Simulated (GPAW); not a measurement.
# 2H-CrSeTe monolayer in an electric field

Aim: the dipole that a field along the normal induces in 2H-CrSeTe monolayer.

Calculated with GPAW 26.7.0; GPAW, PAW setups; layer in a repeated cell with vacuum, relaxation of atoms and in-plane cell, in the first sound run; inputs show where later runs differ.

### Step 1. The structure

The cell holds 3 atoms: 1 Te, 1 Cr and 1 Se. Cell: a = 3.450 Å, b = 3.450 Å, c = 19.212 Å, α = 90.0°, β = 90.0°, γ = 120.0°. Vacuum lies along c.

Structure file:

```cif
data_structure
_symmetry_space_group_name_H-M 'P 1'
_symmetry_Int_Tables_number 1
_cell_length_a 3.4500
_cell_length_b 3.4500
_cell_length_c 19.2117
_cell_angle_alpha 90.000
_cell_angle_beta 90.000
_cell_angle_gamma 120.000
_cell_volume 198.03
loop_
_atom_site_label
_atom_site_type_symbol
_atom_site_fract_x
_atom_site_fract_y
_atom_site_fract_z
_atom_site_occupancy
Te1 Te 0.33333 0.66667 0.41641 1
Cr2 Cr 0.00000 0.00000 0.50747 1
Se3 Se 0.33333 0.66667 0.58359 1
```

### Step 2. Relaxation

Forces are removed first; all later runs use this geometry.

run.py

```python
import json
import numpy as np
from ase import Atoms
from ase.filters import FrechetCellFilter
from ase.optimize import BFGS
from gpaw import GPAW, PW

slab = Atoms(
    ['Te', 'Cr', 'Se'],
    positions=[
        [-0.00000, 1.99186, 8.00000],
        [0.00000, 0.00000, 9.74937],
        [-0.00000, 1.99186, 11.21168]],
    cell=[[3.45, 0.0, 0.0], [-1.725, 2.98779, 0.0], [0.0, 0.0, 19.2117]],
    pbc=[True, True, True])

slab.calc = GPAW(mode=PW(600), xc='PBE', kpts={'size': (9, 9, 1), 'gamma': True},
                 occupations={'name': 'fermi-dirac', 'width': 0.05}, nbands='160%',
                 convergence={'density': 1e-05}, maxiter=200,
                 symmetry={'tolerance': 1e-3}, txt='slab.txt')
result = {}
# The in-plane cell is free; stress needs a cell that repeats along all three vectors
path = []
opt = BFGS(FrechetCellFilter(slab, mask=[1, 1, 0, 0, 0, 1]), maxstep=0.2)
opt.attach(lambda: path.append((slab.get_potential_energy(), slab.positions.tolist(), slab.get_forces().tolist())))
result['relaxed'] = bool(opt.run(fmax=0.02, steps=45))
result['path'] = path
result['cell'] = slab.cell.tolist()
print('in-plane lattice', slab.cell.cellpar().round(4)[[0, 1, 5]])
energy = slab.get_potential_energy()
fermi = slab.calc.get_fermi_level()
v = slab.calc.get_electrostatic_potential().mean((0, 1)) - fermi
n = slab.calc.get_pseudo_density().mean((0, 1))
L = slab.cell[2, 2]
z = np.arange(len(v)) * L / len(v)
low, high = slab.positions[:, 2].min(), slab.positions[:, 2].max()
below, above = np.interp([low - 5.8, high + 5.8], z, v)
slopes = [np.interp(x, z, np.gradient(v, z)) for x in (low - 5.8, high + 5.8)]
eps = np.array([[slab.calc.get_eigenvalues(k, s) for k in range(len(slab.calc.get_ibz_k_points()))]
                for s in range(slab.calc.get_number_of_spins())]) - fermi
top, bottom = eps[eps < 0].max(), eps[eps > 0].min()
dipole = slab.get_dipole_moment()[2]
print(f'energy {energy:.4f} eV, Fermi level {fermi:.4f} eV, dipole {dipole:.5f} e A')
print(f'potential 5.8 A off the faces, from the Fermi level: lower {below:.4f} eV, upper {above:.4f} eV')
print(f'slope of the potential there: lower {slopes[0]:.5f}, upper {slopes[1]:.5f} eV/A')
print(f'nearest levels on the mesh: {top:.4f} and {bottom:.4f} eV')
print('magnetic moment', round(slab.get_magnetic_moment(), 3))
result.update(energy=energy, fermi=fermi, dipole=dipole, below=below, above=above, slopes=slopes, edges=[top, bottom],
              z=z.tolist(), v=v.tolist(), n=n.tolist(), positions=slab.positions.tolist(),
              forces=slab.get_forces(apply_constraint=False).tolist(), moments=slab.get_magnetic_moments().tolist())
json.dump(result, open('result.json', 'w'))
```

Command:

```console
$ OMP_NUM_THREADS=1 OPENBLAS_NUM_THREADS=1 python run.py
```

The log of the run:

```text
Step          Energy          fmax
BFGS:    0      -16.832784        0.636176
BFGS:    1      -16.845047        0.567854
BFGS:    2      -16.882056        0.453643
BFGS:    3      -16.886396        0.353044
BFGS:    4      -16.892751        0.138647
BFGS:    5      -16.893171        0.106647
BFGS:    6      -16.893634        0.019801
in-plane lattice [  3.3456   3.3456 120.    ]
energy -16.8935 eV, Fermi level -0.4873 eV, dipole -0.06064 e A
potential 5.8 A off the faces, from the Fermi level: lower 4.6047 eV, upper 4.8596 eV
slope of the potential there: lower -0.05881, upper -0.05885 eV/A
nearest levels on the mesh: -0.3486 and 0.2887 eV
magnetic moment 0.0
```

The job ended after 2.3 min (1 thread of Arm Neoverse V2, shared host; peak memory 0.32 GiB).

This run has no spin polarisation, although Cr can carry a moment.

Numbers from this step:

* dipole along the normal: -0.06064 e·Å
* levels nearest the Fermi level on the mesh: -0.3486, 0.2887 eV from the Fermi level

Table of electrostatic potential energy of an electron (without an applied field's), less the Fermi level, planar mean by z:

z (Å), electrostatic potential energy of an electron (without an applied field's), less the Fermi level, planar mean (eV) and a bar from the least value:
```
        0        4.7 ##############################
        1        4.7 ##############################
        2        4.6 ##############################
        3        4.6 ##############################
        4        4.5 #############################
        5        4.4 #############################
        6        4.1 #############################
        7       -0.5 ########################
        8      -24.0 
        9       -4.1 #####################
       10      -10.3 ##############
       11      -15.2 #########
       12       -0.5 ########################
       13        4.8 ##############################
       14        5.0 ##############################
       15        5.0 ##############################
       16        4.9 ##############################
       17        4.9 ##############################
       18        4.8 ##############################
       19        4.7 ##############################
```

The pseudo valence density, planar mean oscillates, so the rows of the table below give means over windows of 1.11 Å about each position, cut where the curve ends. Its maxima inside the range that stand out by 2 % of the span (Å: e/Å³): 7.4: 0.324, 8.6: 0.394, 9.8: 0.508, 10.8: 0.454, 11.7: 0.373. Its minima: 7.9: 0.123, 9.1: 0.335, 10.3: 0.386, 11.3: 0.219.

The pseudo valence density, planar mean by z; means over each step:

z (Å), pseudo valence density, planar mean (e/Å³) and a bar:
```
     2.77      0.000 
     3.88      0.000 
     4.99      0.001 
     6.10      0.026 ##
     7.21      0.224 ################
     8.32      0.279 ####################
     9.43      0.413 ##############################
    10.54      0.407 ##############################
    11.65      0.276 ####################
    12.76      0.044 ###
    13.87      0.002 
    14.98      0.000 
    16.09      0.000
```

The relaxation lowered the energy of the cell by 0.0619 eV (energies extrapolated to zero smearing; the optimiser's log prints free energies). The largest force left on a free atom is 0.020 eV/Å.

### Step 3. Plane waves, PBE

With the geometry fixed, the planar mean of the potential gives the vacuum level on each side.

This step: GPAW, PAW setups; slab in vacuum (GPAW 26.7.0).

The cell differs from the one that the last finished run ended in (c 19.212 → 19.279 Å).

run.py: that of step 2 with these lines changed.

```diff
@@ -3,4 +3,2 @@
 from ase import Atoms
-from ase.filters import FrechetCellFilter
-from ase.optimize import BFGS
 from gpaw import GPAW, PW
@@ -10,21 +8,14 @@
     positions=[
-        [-0.00000, 1.99186, 8.00000],
-        [0.00000, 0.00000, 9.74937],
-        [-0.00000, 1.99186, 11.21168]],
-    cell=[[3.45, 0.0, 0.0], [-1.725, 2.98779, 0.0], [0.0, 0.0, 19.2117]],
-    pbc=[True, True, True])
+        [0.00000, 1.93156, 8.00000],
+        [-0.00000, -0.00000, 9.76966],
+        [-0.00000, 1.93156, 11.27846]],
+    cell=[[3.34555, -0.0, 0.0], [-1.67278, 2.89734, 0.0], [0.0, 0.0, 19.2785]],
+    pbc=[True, True, False])
 
-slab.calc = GPAW(mode=PW(600), xc='PBE', kpts={'size': (9, 9, 1), 'gamma': True},
+slab.calc = GPAW(mode=PW(400), xc='PBE', kpts={'size': (9, 9, 1), 'gamma': True},
                  occupations={'name': 'fermi-dirac', 'width': 0.05}, nbands='160%',
                  convergence={'density': 1e-05}, maxiter=200,
+                 poissonsolver={'dipolelayer': 'xy'},
                  symmetry={'tolerance': 1e-3}, txt='slab.txt')
 result = {}
-# The in-plane cell is free; stress needs a cell that repeats along all three vectors
-path = []
-opt = BFGS(FrechetCellFilter(slab, mask=[1, 1, 0, 0, 0, 1]), maxstep=0.2)
-opt.attach(lambda: path.append((slab.get_potential_energy(), slab.positions.tolist(), slab.get_forces().tolist())))
-result['relaxed'] = bool(opt.run(fmax=0.02, steps=45))
-result['path'] = path
-result['cell'] = slab.cell.tolist()
-print('in-plane lattice', slab.cell.cellpar().round(4)[[0, 1, 5]])
 energy = slab.get_potential_energy()
```

The log of the run:

```text
energy -16.8391 eV, Fermi level -0.5048 eV, dipole -0.04240 e A
potential 5.8 A off the faces, from the Fermi level: lower 4.3437 eV, upper 5.1320 eV
slope of the potential there: lower -0.00001, upper -0.00003 eV/A
nearest levels on the mesh: -0.3462 and 0.2876 eV
magnetic moment 0.0
```

The job ended after 13 s (1 thread; peak memory 0.17 GiB).

Numbers from this step:

- dipole along the normal: -0.04240 e·Å
- levels nearest the Fermi level on the mesh: -0.3462, 0.2876 eV from the Fermi level
- upper work function: 5.132 eV
- lower work function: 4.344 eV
- upper ionisation energy: 5.478 eV

Electrostatic potential energy of an electron (without an applied field's), less the Fermi level, planar mean against z:

```tsv
z (Å)	electrostatic potential energy of an electron (without an applied field's), less the Fermi level, planar mean (eV)
0	4.74
1	4.34
2	4.34
3	4.34
4	4.34
5	4.33
6	4.06
7	-0.181
8	-23.9
9	-4.10
10	-10.7
11	-14.3
12	-0.934
13	4.81
14	5.11
15	5.13
16	5.13
17	5.13
18	5.13
19	5.03
```

Table of pseudo valence density, planar mean by z:

```tsv
z (Å)	pseudo valence density, planar mean (e/Å³)
0.00	0
0.43	0
1.07	8.4e-7
1.50	1.1e-6
2.14	-1.0e-6
2.57	-6.7e-7
3.00	1.0e-6
3.64	2.0e-5
4.07	6.0e-5
4.71	3.3e-4
5.14	0.00109
5.57	0.00361
6.21	0.0219
6.64	0.0700
7.28	0.286
7.71	0.251
8.14	0.167
8.78	0.368
9.21	0.341
9.85	0.501
10.28	0.386
10.92	0.439
11.35	0.220
11.78	0.352
12.42	0.0847
12.85	0.0241
13.49	0.00349
13.92	9.9e-4
14.35	2.9e-4
14.99	5.1e-5
15.42	1.7e-5
16.07	6.4e-7
16.49	-6.8e-7
16.92	-8.9e-7
17.56	8.9e-7
17.99	5.8e-7
18.64	0
19.06	0
```

The layer is gapped, so the Fermi level lies somewhere inside the gap, set by smearing and numerics, and these work functions are no property of the material; the band edges below the vacuum level are. The potential is flat to 3.3e-5 eV/Å where it is read, so the vacuum is wide enough.

### Step 4. Field on

A uniform field along the normal polarises the slab; the atoms stay fixed, so this is the electronic response alone.

run.py: that of step 3 with these lines changed.

```diff
@@ -4,2 +4,3 @@
 from gpaw import GPAW, PW
+from gpaw.external import ConstantElectricField
 
@@ -18,2 +19,3 @@
                  poissonsolver={'dipolelayer': 'xy'},
+                 external=ConstantElectricField(-0.2, [0, 0, 1]),
                  symmetry={'tolerance': 1e-3}, txt='slab.txt')
```

The log of the run:

```text
energy -16.8538 eV, Fermi level -0.4939 eV, dipole -0.10465 e A
potential 5.8 A off the faces, from the Fermi level: lower 3.7433 eV, upper 5.6971 eV
slope of the potential there: lower -0.00001, upper -0.00001 eV/A
nearest levels on the mesh: -0.3480 and 0.2921 eV
magnetic moment 0.0
```

It took 43 s on 1 thread; peak memory 0.23 GiB.

This step gave:

```yaml
dipole_along_the_normal: -0.1047 e·Å
levels_nearest_the_fermi_level_on_the_mesh: -0.3480, 0.2921 eV from the Fermi level
potential_below_the_slab_the_applied_field_s_own_ramp_left_out: 3.743 eV from the Fermi level
potential_above_the_slab_the_applied_field_s_own_ramp_left_out: 5.697 eV from the Fermi level
```

Electrostatic potential energy of an electron (without an applied field's), less the Fermi level, planar mean against z:

```tsv
z (Å)	electrostatic potential energy of an electron (without an applied field's), less the Fermi level, planar mean (eV)
0	4.72
1	3.74
2	3.74
3	3.74
4	3.74
5	3.73
6	3.48
7	-0.671
8	-24.3
9	-4.22
10	-10.6
11	-14.0
12	-0.488
13	5.35
14	5.68
15	5.70
16	5.70
17	5.70
18	5.70
19	5.44
```

The dipole is now -0.105 e Å, against -0.042 in the run without a field.

### Step 5. In a field

run.py: that of step 4 with these lines changed.

```diff
@@ -19,3 +19,3 @@
                  poissonsolver={'dipolelayer': 'xy'},
-                 external=ConstantElectricField(-0.2, [0, 0, 1]),
+                 external=ConstantElectricField(-0.1, [0, 0, 1]),
                  symmetry={'tolerance': 1e-3}, txt='slab.txt')
```

The log of the run:

```text
energy -16.8449 eV, Fermi level -0.4989 eV, dipole -0.07344 e A
potential 5.8 A off the faces, from the Fermi level: lower 4.0428 eV, upper 5.4138 eV
slope of the potential there: lower -0.00002, upper -0.00002 eV/A
nearest levels on the mesh: -0.3505 and 0.2899 eV
magnetic moment 0.0
```

It took 41 s on 1 thread; peak memory 0.23 GiB.

Numbers from this step:

```yaml
dipole_along_the_normal: -0.07344 e·Å
levels_nearest_the_fermi_level_on_the_mesh: -0.3505, 0.2899 eV from the Fermi level
potential_below_the_slab_the_applied_field_s_own_ramp_left_out: 4.043 eV from the Fermi level
potential_above_the_slab_the_applied_field_s_own_ramp_left_out: 5.414 eV from the Fermi level
```

The electrostatic potential energy of an electron (without an applied field's), less the Fermi level, planar mean by z:

```tsv
z (Å)	electrostatic potential energy of an electron (without an applied field's), less the Fermi level, planar mean (eV)
0.0	4.73
0.5	4.04
1.0	4.04
1.5	4.04
2.0	4.04
2.5	4.04
3.0	4.04
3.5	4.04
4.0	4.04
4.5	4.04
5.0	4.03
5.5	3.98
6.0	3.77
6.5	2.92
7.0	-0.426
7.5	-11.4
8.0	-24.1
8.5	-12.0
9.0	-4.16
9.5	-10.1
10.0	-10.7
10.5	-4.80
11.0	-14.2
11.5	-15.2
12.0	-0.711
12.5	3.97
13.0	5.08
13.5	5.33
14.0	5.39
14.5	5.41
15.0	5.41
15.5	5.41
16.0	5.41
16.5	5.41
17.0	5.41
17.5	5.41
18.0	5.41
18.5	5.41
19.0	5.24
```

The dipole is now -0.0734 e Å, against -0.042 in the run without a field.

### Step 6. In a field

run.py: that of step 5 with these lines changed.

```diff
@@ -19,3 +19,3 @@
                  poissonsolver={'dipolelayer': 'xy'},
-                 external=ConstantElectricField(-0.1, [0, 0, 1]),
+                 external=ConstantElectricField(-0.05, [0, 0, 1]),
                  symmetry={'tolerance': 1e-3}, txt='slab.txt')
```

The log of the run:

```text
energy -16.8416 eV, Fermi level -0.5018 eV, dipole -0.05783 e A
potential 5.8 A off the faces, from the Fermi level: lower 4.1931 eV, upper 5.2728 eV
slope of the potential there: lower -0.00002, upper -0.00002 eV/A
nearest levels on the mesh: -0.3489 and 0.2888 eV
magnetic moment 0.0
```

The job ended after 39 s (1 thread; peak memory 0.23 GiB).

### Step 7. In a field

run.py: that of step 6 with these lines changed.

```diff
@@ -19,3 +19,3 @@
                  poissonsolver={'dipolelayer': 'xy'},
-                 external=ConstantElectricField(-0.05, [0, 0, 1]),
+                 external=ConstantElectricField(0.05, [0, 0, 1]),
                  symmetry={'tolerance': 1e-3}, txt='slab.txt')
```

The log of the run:

```text
energy -16.8374 eV, Fermi level -0.5082 eV, dipole -0.02661 e A
potential 5.8 A off the faces, from the Fermi level: lower 4.4949 eV, upper 4.9918 eV
slope of the potential there: lower -0.00003, upper -0.00002 eV/A
nearest levels on the mesh: -0.3435 and 0.2864 eV
magnetic moment 0.0
```

Elapsed: 40 s, on 1 thread; peak memory 0.23 GiB.

The electrostatic potential energy of an electron (without an applied field's), less the Fermi level, planar mean by z:

```tsv
z (Å)	electrostatic potential energy of an electron (without an applied field's), less the Fermi level, planar mean (eV)
0.0	4.74
0.5	4.49
1.0	4.49
1.5	4.49
2.0	4.49
2.5	4.49
3.0	4.49
3.5	4.49
4.0	4.49
4.5	4.49
5.0	4.48
5.5	4.42
6.0	4.21
6.5	3.34
7.0	-0.0582
7.5	-11.1
8.0	-23.9
8.5	-11.8
9.0	-4.07
9.5	-10.1
10.0	-10.7
10.5	-4.93
11.0	-14.4
11.5	-15.5
12.0	-1.05
12.5	3.59
13.0	4.68
13.5	4.92
14.0	4.97
14.5	4.99
15.0	4.99
15.5	4.99
16.0	4.99
16.5	4.99
17.0	4.99
17.5	4.99
18.0	4.99
18.5	4.99
19.0	4.93
```

### Step 8. In a field

run.py: that of step 7 with these lines changed.

```diff
@@ -19,3 +19,3 @@
                  poissonsolver={'dipolelayer': 'xy'},
-                 external=ConstantElectricField(0.05, [0, 0, 1]),
+                 external=ConstantElectricField(0.1, [0, 0, 1]),
                  symmetry={'tolerance': 1e-3}, txt='slab.txt')
```

The log of the run:

```text
energy -16.8365 eV, Fermi level -0.5118 eV, dipole -0.01099 e A
potential 5.8 A off the faces, from the Fermi level: lower 4.6465 eV, upper 4.8518 eV
slope of the potential there: lower -0.00003, upper -0.00003 eV/A
nearest levels on the mesh: -0.3408 and 0.2852 eV
magnetic moment 0.0
```

The job ended after 39 s (1 thread; peak memory 0.23 GiB).

The dipole is now -0.0110 e Å, against -0.042 in the run without a field.

### Step 9. Field on

run.py: that of step 8 with these lines changed.

```diff
@@ -19,3 +19,3 @@
                  poissonsolver={'dipolelayer': 'xy'},
-                 external=ConstantElectricField(0.1, [0, 0, 1]),
+                 external=ConstantElectricField(0.2, [0, 0, 1]),
                  symmetry={'tolerance': 1e-3}, txt='slab.txt')
```

The log of the run:

```text
energy -16.8369 eV, Fermi level -0.5196 eV, dipole 0.02027 e A
potential 5.8 A off the faces, from the Fermi level: lower 4.9510 eV, upper 4.5727 eV
slope of the potential there: lower -0.00004, upper -0.00003 eV/A
nearest levels on the mesh: -0.3356 and 0.2826 eV
magnetic moment 0.0
```

Elapsed: 43 s, on 1 thread; peak memory 0.23 GiB.

Electrostatic potential energy of an electron (without an applied field's), less the Fermi level, planar mean against z:

```tsv
z (Å)	electrostatic potential energy of an electron (without an applied field's), less the Fermi level, planar mean (eV)
0	4.76
1	4.95
2	4.95
3	4.95
4	4.95
5	4.93
6	4.65
7	0.310
8	-23.6
9	-3.99
10	-10.8
11	-14.6
12	-1.38
13	4.27
14	4.56
15	4.57
16	4.57
17	4.57
18	4.57
19	4.62
```

The dipole is now 0.0203 e Å, against -0.042 in the run without a field.

(Part 1 of 2 ends here.)

[Logs are printed without paths, hosts, clocks, repeated set-up lines and the standing remarks that a program may print on its own settings, such as how far it seeks lower states.]

[Hosts, paths, dates, database ids (printed as entryN), source tags and the programs' standing remarks are cut or masked in the printed files.]
